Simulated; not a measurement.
# Ba on Ru(0001), hcp start, 2x2 cell: work function, bands and core levels, part 2 of 4

Aim: how the adsorbate changes the work function, the valence spectrum and the core levels in Ba on Ru(0001), hcp start, 2x2 cell. Spin–orbit coupling is left out of the bands throughout.

DFT, PBE, plane-wave PAW, scalar-relativistic; PAW set soft_1.

So far, work function, upper face (eV): step 2 (the clean face) 5.03.

**3. Relaxing the atoms**

System of this step: BaRu16. The cell holds 17 atoms: 1 Ba and 16 Ru. Its edges and angles: a = 5.440 Å, b = 5.440 Å, c = 23.670 Å, α = 90.0°, β = 90.0°, γ = 60.0°. It derives from Ru. How the cell was made: adsorbate; added: Ba; site: hcp; coverage 0.25 monolayer; cell: 2x2; on one face. Regions: ad, 1 atom (1 Ba); L1, 4 atoms (4 Ru); L2, 4 atoms (4 Ru); L3, 4 atoms (4 Ru); rest, 4 atoms (4 Ru). Vacuum lies along c.

Levels and vacuum steps follow bond lengths, so the atoms are relaxed first. 8 atoms are held to stand for the bulk. A dipole correction cancels the field between unlike faces.

File input.yaml:

```yaml
crystal:
  lattice:
    - [5.44, 0.0, 0.0]
    - [2.72, 4.7111781966, 0.0]
    - [0.0, 0.0, 23.67]
  atoms:
    - { symbol: Ba, position: [0.336159731, 0.333333333, 0.683143219] }
    - { symbol: Ru, position: [0.0, 0.0, 0.588086185] }
    - { symbol: Ru, position: [0.5, 0.0, 0.588086185] }
    - { symbol: Ru, position: [0.0, 0.5, 0.588086185] }
    - { symbol: Ru, position: [0.5, 0.5, 0.588086185] }
    - { symbol: Ru, position: [0.833333333, 0.333333333, 0.497676384] }
    - { symbol: Ru, position: [0.333333333, 0.333333333, 0.497676384] }
    - { symbol: Ru, position: [0.833333333, 0.833333333, 0.497676384] }
    - { symbol: Ru, position: [0.333333333, 0.833333333, 0.497676384] }
    - { symbol: Ru, position: [0.0, 0.0, 0.407266582] }
    - { symbol: Ru, position: [0.5, 0.0, 0.407266582] }
    - { symbol: Ru, position: [0.0, 0.5, 0.407266582] }
    - { symbol: Ru, position: [0.5, 0.5, 0.407266582] }
    - { symbol: Ru, position: [0.833333333, 0.333333333, 0.316856781] }
    - { symbol: Ru, position: [0.333333333, 0.333333333, 0.316856781] }
    - { symbol: Ru, position: [0.833333333, 0.833333333, 0.316856781] }
    - { symbol: Ru, position: [0.333333333, 0.833333333, 0.316856781] }
kpoints:
  mp_grid: { grid: [6, 6, 1] }
scf:
  occupations: { method: fermi_dirac, width: 0.05 }
  n_extra_bands: 14
hamiltonian:
  xc: pbe
  pseudopotentials: { kind: paw, paw: { folder: soft_1 } }
output:
  forces: true
  write_potential: true
  volumetric_format: []
efield:
  axis: 3
  dipole_correction: true
relax:
  f_tol: 0.03
  max_steps: 45
  constraints: [{ sites: [9, 10, 11, 12, 13, 14, 15, 16] }]
```

The run is started by

```console
$ dft run input.yaml --threads 8 --pin off --max-ram 40960MiB --backend cuda --events-out ev --progress --plain --runs-dir out
```

Numbers of over 12 decimals in the logs are rounded to 6 here.

The log of the run:

```text
[...]
concurrent solve slots: 7 of 8 are kept, ahead of what memory takes: no pass of the eigensolver takes more rounds on 7
[...]
Crystal: 17 atoms, lattice volume = 606.634 Å³
Basis set: ecut = 420 eV, 11821 PW (Γ), exchange–correlation on 80×80×320 points (8 copies of the dense FFT grid, shifted against one another)
Bands: 147, of which v1, the nominal top of the filled ones, is band 133 counted from 1 (132 counted from 0)
Symmetry: 1 space group operations
[...]
k-points: 20 of 36 (time reversal used)
[...]
SCF iter   1: F=—  HF=-100014.104433 eV  |F-HF|=—  |Δ(HF+E_count)|=         —  Δρ=7.41e-2  dr2=9.81e1  ethr=3.10e-3  p=0.000 e·Å  D=4.60e-7 V/Å  ΔV_dip=-0.00 eV  dr2_dipole=2.06e1  V_vac-E_F(+/−)=6.08/6.08 eV  ⟨swp⟩=8.2  Hψ=13315  notcnv=0
[...]
SCF iter   2: F=—  HF=-100013.164440 eV  |F-HF|=—  |Δ(HF+E_count)|=   9.40e-1  Δρ=7.17e-2  dr2=4.12e1  ethr=3.10e-3  p=0.577 e·Å  D=1.72e-1 V/Å  ΔV_dip=-4.08 eV  dr2_dipole=1.93e-1  V_vac-E_F(+/−)=1.26/5.34 eV  ⟨swp⟩=3.9  Hψ=8257  notcnv=0
[...]
SCF iter   9: F=-100002.268736 eV  HF=-100002.268741 eV  |F-HF|=5.75e-6  |Δ(HF+E_count)|=   1.95e-5  Δρ=2.93e-5  dr2=1.61e-5  ethr=8.46e-9  p=0.424 e·Å  D=1.27e-1 V/Å  ΔV_dip=-3.00 eV  dr2_dipole=4.66e-6  V_vac-E_F(+/−)=2.10/5.10 eV  ⟨swp⟩=12.2  Hψ=31163  notcnv=0
WARN: efield: at this solve's end the planar-averaged density reaches 2.47e-5 e/Å³ inside the ramp window [0.9078, 0.0922] (bound 1e-5 e/Å³); the window's nearer edge stands 5.32 Å from this solve's nearest atom along the axis. Its work functions, free energy, forces, stress, dipole, levels and responses can be off, and this figure does not tell by how much. A short vacuum, a low `basis.ecutwfc` or `basis.ecutrho_ratio` and negative occupations (`scf.occupations.method`) can put density there. See the manual's quickstart, § The vacuum guard
SCF 1 converged in 9 iterations: F = -100002.268736 eV  dr2 = 1.61e-5
[...]
relax step   1: F+E_penalty+E_count = -100002.26873572 eV  Δ(F+E_penalty+E_count) = +0.000e0 eV  max|allowed force component| = 2.341e0 eV/Å  Δτ_max = 0.0000 Å  (9 SCF iters, dr2 threshold 2.25e-5 eV, accepted)
[...]
SCF 2 converged in 7 iterations: F = -100002.726293 eV  dr2 = 7.07e-6
[...]
relax step   2: F+E_penalty+E_count = -100002.72629345 eV  Δ(F+E_penalty+E_count) = -4.576e-1 eV  max|allowed force component| = 5.288e-1 eV/Å  Δτ_max = 0.1949 Å  (7 SCF iters, dr2 threshold 1.00e-4 eV, accepted)
[...]
SCF 3 converged in 6 iterations: F = -100002.754099 eV  dr2 = 1.59e-5
[...]
relax step   3: F+E_penalty+E_count = -100002.75409927 eV  Δ(F+E_penalty+E_count) = -2.781e-2 eV  max|allowed force component| = 1.085e-1 eV/Å  Δτ_max = 0.0954 Å  (6 SCF iters, dr2 threshold 1.75e-5 eV, accepted)
[...]
SCF 4 converged in 9 iterations: F = -100002.756314 eV  dr2 = 2.86e-8
relax step   4: F+E_penalty+E_count = -100002.75631404 eV  Δ(F+E_penalty+E_count) = -2.215e-3 eV  max|allowed force component| = 2.542e-2 eV/Å  Δτ_max = 0.0183 Å  (9 SCF iters, accepted)
[...]
SCF converged after 9 iterations
[...]
--- Relaxed structure (4 steps of the walk, 4 accepted, 0 SCFs on fresh bases) ---
  F+E_penalty+E_count = -100002.75631404 eV   max|allowed force component| = 2.542e-2 eV/Å
  atoms:
    - { symbol: Ba, position: [0.336087, 0.333339, 0.695272] }
    - { symbol: Ru, position: [3.345917531092239e-5, -1.6315520213030615e-6, 0.586764] }
    - { symbol: Ru, position: [0.506110, -0.012387, 0.585674] }
    - { symbol: Ru, position: [-0.012393, 0.506155, 0.585709] }
    - { symbol: Ru, position: [0.506148, 0.506233, 0.585638] }
    - { symbol: Ru, position: [0.834352, 0.331374, 0.496938] }
    - { symbol: Ru, position: [0.333267, 0.333333, 0.497866] }
    - { symbol: Ru, position: [0.834331, 0.834292, 0.496952] }
    - { symbol: Ru, position: [0.331373, 0.834334, 0.496923] }
    - { symbol: Ru, position: [0.0, 0.0, 0.407267] }
    - { symbol: Ru, position: [0.5, 0.0, 0.407267] }
    - { symbol: Ru, position: [2.7755575615628914e-17, 0.500000, 0.407267] }
    - { symbol: Ru, position: [0.5, 0.500000, 0.407267] }
    - { symbol: Ru, position: [0.833333, 0.333333333, 0.316857] }
    - { symbol: Ru, position: [0.333333333, 0.333333333, 0.316857] }
    - { symbol: Ru, position: [0.833333333, 0.833333, 0.316857] }
    - { symbol: Ru, position: [0.333333, 0.833333, 0.316857] }
```

It took 5.1 s on 1 × NVIDIA GB200 with 8 threads of Arm Neoverse V2, shared host; peak memory 1.5 GiB; 19 s of CPU time.

The steps of the relaxation:

```
step  energy less that of the first step (eV)  largest force component (eV/Å)
   1                                   0.0000                          2.3408
   2                                  -0.4576                          0.5288
   3                                  -0.4854                          0.1085
   4                                  -0.4876                          0.0254
```

The atoms that moved most (Å):

```
atom      dx      dy      dz  length
 Ba1   0.000   0.000   0.287   0.287
 Ru5   0.050   0.029  -0.058   0.082
 Ru3   0.000  -0.058  -0.057   0.082
 Ru4  -0.051   0.029  -0.056   0.081
 Ru2   0.000   0.000  -0.031   0.031
 Ru9  -0.008   0.005  -0.018   0.020
 Ru6   0.000  -0.009  -0.017   0.020
 Ru8   0.008   0.005  -0.017   0.019
```

Numbers from this step:

```
free energy               : -100002.7563 eV
energy at zero smearing   : -100002.6691 eV
smearing term TS          : 0.1744 eV
Fermi energy              : 7.031 eV
symmetry operations       : 1
work function, upper face : 1.980 eV
work function, lower face : 5.097 eV
```

The relaxation ends 29 meV an atom lower, with a largest force component of 0.025 eV/Å on the free atoms. Between step 2 and this run (17 atoms) the value for the work function, upper face moves from 5.03 eV to 1.98 eV (-61 %).

**4. Layer-resolved bands, DOS and potential**

The main run: bands along the zone's path, each state's share in the top and middle regions, the DOS and the planar potential. The cell holds 4 small cells, so the bands are unfolded.

File input.yaml:

```yaml
crystal:
  lattice:
    - [5.44, 0.0, 0.0]
    - [2.72, 4.7111781966, 0.0]
    - [0.0, 0.0, 23.67]
  atoms:
    - { symbol: Ba, position: [0.3360866501, 0.3333392026, 0.6952720317] }
    - { symbol: Ru, position: [3.34592e-05, -1.6316e-06, 0.5867635321] }
    - { symbol: Ru, position: [0.5061096832, -0.0123874514, 0.5856740233] }
    - { symbol: Ru, position: [-0.0123930102, 0.5061551259, 0.5857090344] }
    - { symbol: Ru, position: [0.5061479161, 0.5062332887, 0.5856381922] }
    - { symbol: Ru, position: [0.8343524874, 0.3313743942, 0.4969377784] }
    - { symbol: Ru, position: [0.3332669299, 0.3333329265, 0.4978659509] }
    - { symbol: Ru, position: [0.8343312223, 0.8342919126, 0.4969523539] }
    - { symbol: Ru, position: [0.3313725904, 0.8343337296, 0.4969231225] }
    - { symbol: Ru, position: [0.0, 0.0, 0.407266582] }
    - { symbol: Ru, position: [0.5, 0.0, 0.407266582] }
    - { symbol: Ru, position: [0.0, 0.5, 0.407266582] }
    - { symbol: Ru, position: [0.5, 0.5, 0.407266582] }
    - { symbol: Ru, position: [0.833333333, 0.333333333, 0.316856781] }
    - { symbol: Ru, position: [0.333333333, 0.333333333, 0.316856781] }
    - { symbol: Ru, position: [0.833333333, 0.833333333, 0.316856781] }
    - { symbol: Ru, position: [0.333333333, 0.833333333, 0.316856781] }
kpoints:
  mp_grid: { grid: [12, 12, 1] }
scf:
  occupations: { method: fermi_dirac, width: 0.05 }
  n_extra_bands: 17
hamiltonian:
  xc: pbe
  pseudopotentials: { kind: paw, paw: { folder: soft_1 } }
output:
  forces: true
  write_potential: true
  volumetric_format: []
  dos:
    projected:
      site_lists:
        adsorbate: [0]
        layer_1: [1, 2, 3, 4]
        layer_2: [5, 6, 7, 8]
        layer_3: [9, 10, 11, 12]
        other_layers: [13, 14, 15, 16]
    de: 0.05
    e_range: [-30, 12]
    method: { smearing: { sigma: 0.15, scheme: gaussian } }
  eigenstates:
    kpoints:
      - [0.33333333, -0.33333333, 0.0]
      - [0.25, -0.375, 0.0]
      - [0.16666667, -0.41666667, 0.0]
      - [0.08333333, -0.45833333, 0.0]
      - [0.0, 0.5, 0.0]
      - [-0.08333333, 0.45833333, 0.0]
      # [... 29 more points ...]
      - [0.25, 0.5, 0.0]
      - [0.29166667, -0.41666667, 0.0]
    e_range: [-8.0, 4.0]
    unfold:
      supercell_matrix: [[2, 0, 0], [0, 2, 0], [0, 0, 1]]
      layers:
        axis: 3
        edges: [0.147866, 0.42968, 0.42978, 0.568106, 0.568206, 0.864261]
efield:
  axis: 3
  dipole_correction: true
```

The log of the run:

```text
[...]
Crystal: 17 atoms, lattice volume = 606.634 Å³
Basis set: ecut = 420 eV, 11821 PW (Γ), exchange–correlation on 80×80×320 points (8 copies of the dense FFT grid, shifted against one another)
Bands: 150, of which v1, the nominal top of the filled ones, is band 133 counted from 1 (132 counted from 0)
Symmetry: 1 space group operations
[...]
k-points: 74 of 144 (time reversal used)
[...]
SCF iter   1: F=—  HF=-100014.320309 eV  |F-HF|=—  |Δ(HF+E_count)|=         —  Δρ=7.05e-2  dr2=6.01e1  ethr=3.10e-3  p=-0.000 e·Å  D=-7.87e-7 V/Å  ΔV_dip=0.00 eV  dr2_dipole=2.89e0  V_vac-E_F(+/−)=5.97/5.97 eV  ⟨swp⟩=8.4  Hψ=49456  notcnv=0
[...]
SCF iter   6: F=—  HF=-100002.748743 eV  |F-HF|=—  |Δ(HF+E_count)|=   1.15e-4  Δρ=7.00e-4  dr2=9.38e-2  ethr=6.52e-5  p=0.477 e·Å  D=1.42e-1 V/Å  ΔV_dip=-3.37 eV  dr2_dipole=6.88e-2  V_vac-E_F(+/−)=1.72/5.08 eV  ⟨swp⟩=2.7  Hψ=14014  notcnv=0  defer=3
[...]
SCF iter  12: F=—  HF=-100002.745072 eV  |F-HF|=—  |Δ(HF+E_count)|=   3.64e-6  Δρ=7.19e-6  dr2=4.14e-6  ethr=7.43e-9  p=0.436 e·Å  D=1.30e-1 V/Å  ΔV_dip=-3.08 eV  dr2_dipole=2.75e-6  V_vac-E_F(+/−)=1.97/5.06 eV  ⟨swp⟩=2.5  Hψ=16531  notcnv=0  defer=2
[...]
SCF 1 converged in 14 iterations: F = -100002.745073 eV  dr2 = 4.54e-8
[...]
SCF converged after 14 iterations
[...]
```

It took 9.8 s on 1 × NVIDIA GB200 with 8 threads; peak memory 4.5 GiB; 47 s of CPU time.

Reading the cycles: dr2 is the Hartree energy of the density residual (eV), the measure of convergence; HF is the Harris–Foulkes estimate of the energy, which meets the free energy F at convergence.

This step gave:

| Item | Value |
| --- | --- |
| free energy | -100002.7451 eV |
| energy at zero smearing | -100002.6624 eV |
| smearing term TS | 0.1654 eV |
| Fermi energy | 7.058 eV |
| share of occupied states in no projected shell | 0.016 of the occupied states in the window |
| DOS at the Fermi level | 20.52 states/eV/cell |
| work function, upper face | 1.974 eV |
| work function, lower face | 5.058 eV |

A(k,E), total over k along the path and E. Zero: Fermi level.

Ten even steps from '_' (0.0 eV⁻¹) to '@' (8.6 eV⁻¹), each cell a mean:
```
--::::..::::==--::----==++==----------==**==::::::--====----
------..__..::--::--------==--::::..::====::......::::------
....::::::..::::::--==++======--::--====--::--------..__....
........--------::::::......::::--====--::::..__..::::::....
::::::::..::--====----++++++==--------::::..______..::..::::
::::..______..--++++==::..::--==++==::::..::----==--====::::
....--------======++==::..::--****==++----++----::::::::::..
++++++**++--::==****##@@@@@@%%**##**==----..____..::::--==++
++==--::====----==**##********##==--++++--::........::::==++
====------==++++==--**@@@@@@##==----::....::--------::::====
__..--------------====::....--==--::..____________..--==::__
----::--======::--::__________..----==::::........::::::----
++++==--::..::==::______________..::----::..........::==++++
++========++==::::______________..::::::--==----======--==++
::--------------..::__________........::::::::::::::..----::
::::::------::..--::::..____..::--------............----::::
____________....__::::::::::::::::__..--==--::::--++--..____
______________....__::::::::::..__......::--==++==::________
________________..____......____..__________________________
__________________..__________..____________________________
____________________....__....______________________________
______________________......________________________________
```
Columns: k along the path (Å⁻¹) from 0 to 3.64; rows upwards: E (eV) from -7.7 to 0.981.

A(k,E), top over k along the path and E. Zero: Fermi level.

Ten even steps from '_' (0.00 eV⁻¹) to '@' (2.61 eV⁻¹), each cell a mean:
```
..........::----==----======------==--====::....::::::::....
::::....__..::------======--==----::--==::::........::::::::
..::::::......::::--==========------------::------::........
........----::--::::..........::::----::..::..__..::::::....
::::::::..::----------==++++==------::::::..______::::......
....________..::++++==::..::----==::..--....::::::::--::....
__......::::::::--++==::....--++==----::::--::::......--::__
--++****==::..::--==**@@@@@@%%++++++==::..______......::==--
@@**========--::--==============::::----::............--++@@
----::::::======--::--======--::::::..____......::::....----
__..::::::::--::..::..______..::....________________..--..__
____....::----::....____________....::....................__
..........__..::..________________....::..........__..::....
..................______________........::::::..::::--......
____................__________..........::::::::::::________
________________..::..______..::::................__..______
__________________..::::::::::..________......__....________
______________________..::::..______________....____________
____________________________________________________________
____________________________________________________________
____________________________________________________________
____________________________________________________________
```
Columns: k along the path (Å⁻¹) from 0 to 3.64; rows upwards: E (eV) from -7.7 to 0.981.

A(k,E), middle over k along the path and E. Zero: Fermi level.

Values in eV⁻¹, 12 rows by 16 columns, each cell a mean:
```
0.73 0.57 0.44 0.79 0.62 0.69 0.92 0.82 0.65 0.52 1.00 0.89 0.48 0.76 0.88 0.76
0.39 0.57 0.60 0.59 0.51 0.65 0.71 0.73 0.59 0.80 1.13 0.61 0.64 0.56 0.37 0.36
0.66 0.45 0.54 0.85 0.96 0.95 1.21 1.13 0.80 0.95 0.54 0.31 0.41 0.53 0.61 0.68
0.37 0.73 0.81 1.00 1.32 1.05 0.54 0.73 1.29 1.18 0.87 1.20 1.01 0.83 0.65 0.37
0.73 0.68 0.88 0.85 1.37 2.05 2.11 2.05 1.94 1.47 1.58 0.76 0.48 0.52 0.57 0.70
0.69 0.99 0.89 0.98 1.07 1.76 2.09 2.05 1.39 0.73 0.30 0.49 0.69 0.85 1.04 0.71
1.66 1.12 0.85 0.95 1.18 0.37 0.13 0.15 0.74 1.22 0.82 0.50 0.46 0.54 0.97 1.60
1.82 1.64 1.69 1.61 0.57 0.12 0.06 0.07 0.23 0.54 0.78 0.86 0.82 0.91 1.08 1.82
0.85 1.21 1.41 1.13 0.94 0.52 0.24 0.32 0.75 1.09 1.11 0.56 0.36 0.66 1.53 0.90
0.09 0.10 0.09 0.28 0.50 0.68 0.81 0.81 0.46 0.71 0.90 1.55 1.76 1.43 0.28 0.10
0.03 0.03 0.03 0.04 0.35 0.41 0.23 0.22 0.60 0.11 0.06 0.09 0.13 0.08 0.04 0.03
0.02 0.02 0.02 0.02 0.03 0.37 0.67 0.62 0.14 0.02 0.02 0.03 0.03 0.03 0.02 0.02
```
Columns: k along the path (Å⁻¹) from 0 to 3.64; rows upwards: E (eV) from -7.7 to 0.981.

A(k,E), bottom over k along the path and E. Zero: Fermi level.

Values in eV⁻¹, 12 rows by 16 columns, each cell a mean:
```
1.74 1.07 0.65 1.45 0.99 1.05 1.73 1.31 1.08 0.96 2.02 1.34 0.72 1.22 1.62 1.78
0.28 0.70 1.10 1.24 1.14 1.40 1.46 1.64 1.11 1.71 1.78 1.03 1.07 1.13 0.54 0.27
0.91 0.68 0.71 1.20 2.08 1.64 1.40 1.43 1.69 1.62 1.00 0.49 0.57 0.78 1.28 0.95
1.06 1.75 1.31 1.20 1.71 1.99 1.30 1.60 2.42 2.19 1.43 1.48 1.19 1.05 1.15 1.13
2.27 1.52 1.93 1.59 1.98 2.76 3.34 3.08 2.34 1.65 1.69 0.82 0.57 0.70 1.08 2.11
0.95 1.43 1.35 1.79 1.57 1.78 1.88 1.89 1.61 0.98 0.32 0.45 0.64 0.83 1.36 1.00
1.86 1.41 1.25 1.39 1.20 0.33 0.13 0.16 0.64 1.39 1.21 0.70 0.64 0.74 1.21 1.81
1.41 1.42 1.62 1.46 0.82 0.22 0.08 0.10 0.46 0.86 1.20 1.41 1.35 1.56 1.28 1.42
0.53 0.77 0.87 0.80 0.97 0.97 0.65 0.78 1.04 1.03 0.99 0.78 0.69 0.74 1.10 0.56
0.07 0.07 0.07 0.18 0.35 0.73 1.03 0.96 0.46 0.46 0.62 1.16 1.36 1.01 0.18 0.07
0.03 0.03 0.03 0.03 0.23 0.29 0.24 0.20 0.39 0.08 0.05 0.08 0.10 0.06 0.03 0.03
0.02 0.02 0.02 0.02 0.03 0.25 0.45 0.42 0.10 0.02 0.02 0.03 0.03 0.02 0.02 0.02
```
Columns: k along the path (Å⁻¹) from 0 to 3.64; rows upwards: E (eV) from -7.7 to 0.981.

(Part 2 of 4 ends here.)

[Logs are printed without paths, hosts, clocks, repeated set-up lines and the standing remarks that a program may print on its own settings, such as how far it seeks lower states.]

[Hosts, paths, dates, database ids (printed as entryN), source tags and the programs' standing remarks are cut or masked in the printed files.]

[Maps of the electrostatic potential energy from the program leave out the sawtooth potential of an applied field or a dipole correction, so their vacuum need not be flat; work functions include it.]
